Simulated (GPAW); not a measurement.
# Screening of a field by 1T-NiI2 monolayer, part 2 of 2

Wanted: the out-of-plane polarisability of 1T-NiI2 monolayer.

GPAW 26.7.0; GPAW, PAW setups; layer in a repeated cell with vacuum, relaxation of atoms and in-plane cell (the session's first sound run).

So far, dipole along the normal (e·Å): step 2 (relaxation) 4.1e-4; step 3 (plane waves, PBE) 7.9e-6; step 4 (field on) -0.0804; step 5 (In a field) -0.0402.

## Step 6: Field on

Level of this step: GPAW, PAW setups; slab in vacuum (GPAW).

File run.py:

```python
import json
import numpy as np
from ase import Atoms
from gpaw import GPAW, PW
from gpaw.external import ConstantElectricField

slab = Atoms(
    ['I', 'Ni', 'I'],
    positions=[
        [1.98494, 1.14601, 8.00000],
        [0.00000, -0.00000, 9.51644],
        [-0.00000, 2.29201, 11.03289]],
    cell=[[3.96988, -0.0, 0.0], [-1.98494, 3.43802, 0.0], [0.0, 0.0, 19.0329]],
    pbc=[True, True, False],
    magmoms=[0.0, 2.0, 0.0])

slab.calc = GPAW(mode=PW(400), xc='PBE', kpts={'size': (9, 9, 1), 'gamma': True},
                 occupations={'name': 'fermi-dirac', 'width': 0.05}, nbands='160%',
                 convergence={'density': 1e-05}, maxiter=200,
                 poissonsolver={'dipolelayer': 'xy'},
                 external=ConstantElectricField(-0.05, [0, 0, 1]),
                 symmetry={'tolerance': 1e-3}, txt='slab.txt')
result = {}
energy = slab.get_potential_energy()
fermi = slab.calc.get_fermi_level()
v = slab.calc.get_electrostatic_potential().mean((0, 1)) - fermi
n = slab.calc.get_pseudo_density().mean((0, 1))
L = slab.cell[2, 2]
z = np.arange(len(v)) * L / len(v)
low, high = slab.positions[:, 2].min(), slab.positions[:, 2].max()
below, above = np.interp([low - 5.8, high + 5.8], z, v)
slopes = [np.interp(x, z, np.gradient(v, z)) for x in (low - 5.8, high + 5.8)]
eps = np.array([[slab.calc.get_eigenvalues(k, s) for k in range(len(slab.calc.get_ibz_k_points()))]
                for s in range(slab.calc.get_number_of_spins())]) - fermi
top, bottom = eps[eps < 0].max(), eps[eps > 0].min()
dipole = slab.get_dipole_moment()[2]
print(f'energy {energy:.4f} eV, Fermi level {fermi:.4f} eV, dipole {dipole:.5f} e A')
print(f'potential 5.8 A off the faces, from the Fermi level: lower {below:.4f} eV, upper {above:.4f} eV')
print(f'slope of the potential there: lower {slopes[0]:.5f}, upper {slopes[1]:.5f} eV/A')
print(f'nearest levels on the mesh: {top:.4f} and {bottom:.4f} eV')
print('magnetic moment', round(slab.get_magnetic_moment(), 3))
result.update(energy=energy, fermi=fermi, dipole=dipole, below=below, above=above, slopes=slopes, edges=[top, bottom],
              z=z.tolist(), v=v.tolist(), n=n.tolist(), positions=slab.positions.tolist(),
              forces=slab.get_forces(apply_constraint=False).tolist(), moments=slab.get_magnetic_moments().tolist())
json.dump(result, open('result.json', 'w'))
```

Launch:

```console
OMP_NUM_THREADS=1 OPENBLAS_NUM_THREADS=1 python run.py
```

The program printed:

```text
energy -10.5636 eV, Fermi level -1.7600 eV, dipole -0.02010 e A
potential 5.8 A off the faces, from the Fermi level: lower 4.9485 eV, upper 5.2151 eV
slope of the potential there: lower -0.00005, upper 0.00006 eV/A
nearest levels on the mesh: -0.1809 and 0.2488 eV
magnetic moment 1.997
```

Run time: 4.3 min. Hardware: 1 thread of Arm Neoverse V1, shared host; peak memory 0.41 GiB.

The electrostatic potential energy of an electron (without an applied field's), less the Fermi level, planar mean by z:

z (Å), electrostatic potential energy of an electron (without an applied field's), less the Fermi level, planar mean (eV) and a bar from the least value:
```
      0.0        5.1 ##############################
      0.5        4.9 ##############################
      1.0        4.9 ##############################
      1.5        4.9 ##############################
      2.0        4.9 ##############################
      2.5        4.9 ##############################
      3.0        4.9 ##############################
      3.5        4.9 ##############################
      4.0        4.9 ##############################
      4.5        4.9 ##############################
      5.0        4.9 ##############################
      5.5        4.9 ##############################
      6.0        4.8 #############################
      6.5        4.2 #############################
      7.0        1.9 #########################
      7.5       -6.3 ##############
      8.0      -16.2 
      8.5       -7.6 ############
      9.0       -3.1 ##################
      9.5       -5.9 ##############
     10.0       -3.2 ##################
     10.5       -6.8 #############
     11.0      -16.2 
     11.5       -7.0 #############
     12.0        1.8 #########################
     12.5        4.4 #############################
     13.0        5.0 ##############################
     13.5        5.2 ##############################
     14.0        5.2 ##############################
     14.5        5.2 ##############################
     15.0        5.2 ##############################
     15.5        5.2 ##############################
     16.0        5.2 ##############################
     16.5        5.2 ##############################
     17.0        5.2 ##############################
     17.5        5.2 ##############################
     18.0        5.2 ##############################
     18.5        5.2 ##############################
```

## Step 7: Field on

Edit run.py of step 6 so:

```diff
@@ -20,3 +20,3 @@
                  poissonsolver={'dipolelayer': 'xy'},
-                 external=ConstantElectricField(-0.05, [0, 0, 1]),
+                 external=ConstantElectricField(0.05, [0, 0, 1]),
                  symmetry={'tolerance': 1e-3}, txt='slab.txt')
```

The program printed:

```text
energy -10.5636 eV, Fermi level -1.7600 eV, dipole 0.02010 e A
potential 5.8 A off the faces, from the Fermi level: lower 5.2151 eV, upper 4.9485 eV
slope of the potential there: lower -0.00006, upper 0.00005 eV/A
nearest levels on the mesh: -0.1809 and 0.2488 eV
magnetic moment 1.997
```

The job ended after 4.3 min (1 thread; peak memory 0.41 GiB).

Table of electrostatic potential energy of an electron (without an applied field's), less the Fermi level, planar mean by z:

```tsv
z (Å)	electrostatic potential energy of an electron (without an applied field's), less the Fermi level, planar mean (eV)
0.0	5.08
0.5	5.22
1.0	5.22
1.5	5.22
2.0	5.22
2.5	5.22
3.0	5.21
3.5	5.21
4.0	5.21
4.5	5.21
5.0	5.21
5.5	5.17
6.0	5.04
6.5	4.48
7.0	2.13
7.5	-6.16
8.0	-16.1
8.5	-7.47
9.0	-3.06
9.5	-5.94
10.0	-3.26
10.5	-6.88
11.0	-16.3
11.5	-7.20
12.0	1.60
12.5	4.16
13.0	4.77
13.5	4.91
14.0	4.94
14.5	4.95
15.0	4.95
15.5	4.95
16.0	4.95
16.5	4.95
17.0	4.95
17.5	4.95
18.0	4.95
18.5	4.95
```

## Step 8: Field on

Edit run.py of step 7 so:

```diff
@@ -20,3 +20,3 @@
                  poissonsolver={'dipolelayer': 'xy'},
-                 external=ConstantElectricField(0.05, [0, 0, 1]),
+                 external=ConstantElectricField(0.1, [0, 0, 1]),
                  symmetry={'tolerance': 1e-3}, txt='slab.txt')
```

The program printed:

```text
energy -10.5651 eV, Fermi level -1.7603 eV, dipole 0.04020 e A
potential 5.8 A off the faces, from the Fermi level: lower 5.3489 eV, upper 4.8158 eV
slope of the potential there: lower -0.00006, upper 0.00004 eV/A
nearest levels on the mesh: -0.1809 and 0.2488 eV
magnetic moment 1.997
```

Run time: 4.4 min. Hardware: 1 thread; peak memory 0.41 GiB.

The electrostatic potential energy of an electron (without an applied field's), less the Fermi level, planar mean by z:

```tsv
z (Å)	electrostatic potential energy of an electron (without an applied field's), less the Fermi level, planar mean (eV)
0.0	5.08
0.5	5.35
1.0	5.35
1.5	5.35
2.0	5.35
2.5	5.35
3.0	5.35
3.5	5.35
4.0	5.35
4.5	5.35
5.0	5.34
5.5	5.31
6.0	5.17
6.5	4.61
7.0	2.24
7.5	-6.06
8.0	-16.0
8.5	-7.42
9.0	-3.03
9.5	-5.94
10.0	-3.28
10.5	-6.92
11.0	-16.4
11.5	-7.29
12.0	1.49
12.5	4.04
13.0	4.64
13.5	4.77
14.0	4.81
14.5	4.81
15.0	4.82
15.5	4.82
16.0	4.82
16.5	4.82
17.0	4.82
17.5	4.82
18.0	4.82
18.5	4.82
```

The dipole is now 0.0402 e Å, against 7.9e-6 in the run without a field.

## Step 9: Field on

Edit run.py of step 8 so:

```diff
@@ -20,3 +20,3 @@
                  poissonsolver={'dipolelayer': 'xy'},
-                 external=ConstantElectricField(0.1, [0, 0, 1]),
+                 external=ConstantElectricField(0.2, [0, 0, 1]),
                  symmetry={'tolerance': 1e-3}, txt='slab.txt')
```

The program printed:

```text
energy -10.5711 eV, Fermi level -1.7616 eV, dipole 0.08041 e A
potential 5.8 A off the faces, from the Fermi level: lower 5.6176 eV, upper 4.5512 eV
slope of the potential there: lower -0.00007, upper 0.00003 eV/A
nearest levels on the mesh: -0.1808 and 0.2487 eV
magnetic moment 1.997
```

Elapsed: 4.5 min, on 1 thread; peak memory 0.41 GiB.

The dipole is now 0.0804 e Å, against 7.9e-6 in the run without a field.

## Step 10: Field on

Edit run.py of step 9 so:

```diff
@@ -20,3 +20,3 @@
                  poissonsolver={'dipolelayer': 'xy'},
-                 external=ConstantElectricField(0.2, [0, 0, 1]),
+                 external=ConstantElectricField(0.3, [0, 0, 1]),
                  symmetry={'tolerance': 1e-3}, txt='slab.txt')
```

The program printed:

```text
energy -10.5812 eV, Fermi level -1.7639 eV, dipole 0.12066 e A
potential 5.8 A off the faces, from the Fermi level: lower 5.8880 eV, upper 4.2879 eV
slope of the potential there: lower -0.00009, upper 0.00002 eV/A
nearest levels on the mesh: -0.1805 and 0.2485 eV
magnetic moment 1.997
```

The job ended after 4.7 min (1 thread; peak memory 0.41 GiB).

The dipole is now 0.121 e Å, against 7.9e-6 in the run without a field.

## Step 11: The series

The members are put on one axis.

This step: induced dipole against applied field (GPAW 26.7.0).

Table of dipole along the normal by field:

```tsv
field (V/Å)	dipole along the normal (e·Å)
-0.200	-0.0804
-0.100	-0.0402
-0.050	-0.0201
0.000	7.9e-6
0.050	0.0201
0.100	0.0402
0.200	0.0804
0.300	0.121
```

## Step 12: What came out

| Quantity | Value |
| --- | --- |
| work function, both faces (Fermi level placed in the gap by the smearing) | 5.08 eV |
| ionisation energy from the upper face (highest filled level on the mesh) | 5.26 eV |
| electron affinity from the upper face (lowest empty Kohn-Sham level on the mesh) | 4.83 eV |
| dipole along the normal | 7.9e-6 e Å, near the numerical noise |
| induced dipole per field | 0.402 e Å per V/Å |
| out-of-plane polarisability per area, α/(ε0 A) | 5.33 Å |

What this shows: The field induces 0.402 e Å per V/Å, a polarisable thickness α/(ε0 A) of 5.33 Å beside 3.03 Å between the outermost nuclei. A perfect conductor would give the distance between its two image planes; a dielectric of thickness t gives t(1 - 1/ε). The levels nearest the Fermi level on the mesh lie 0.430 eV apart, so the slab is gapped there: the smearing puts the Fermi level inside the gap, and from either face the ionisation energy is the work function plus 0.18 eV. Both are Kohn-Sham levels on the mesh, and semilocal gaps are too small, so the affinity tends to come out too large and the ionisation energy too small. The induced dipole is linear in the field over this range. With elements this heavy, spin-orbit coupling can move band edges by tenths of an eV. One magnetic start was tried; another order may lie lower. The layer's cell and atoms come from the relaxation; spin-orbit coupling and temperature are left out.

[Logs are printed without paths, hosts, clocks, repeated set-up lines and the standing remarks that a program may print on its own settings, such as how far it seeks lower states.]

[Hosts, paths, dates, database ids (printed as entryN), source tags and the programs' standing remarks are cut or masked in the printed files.]
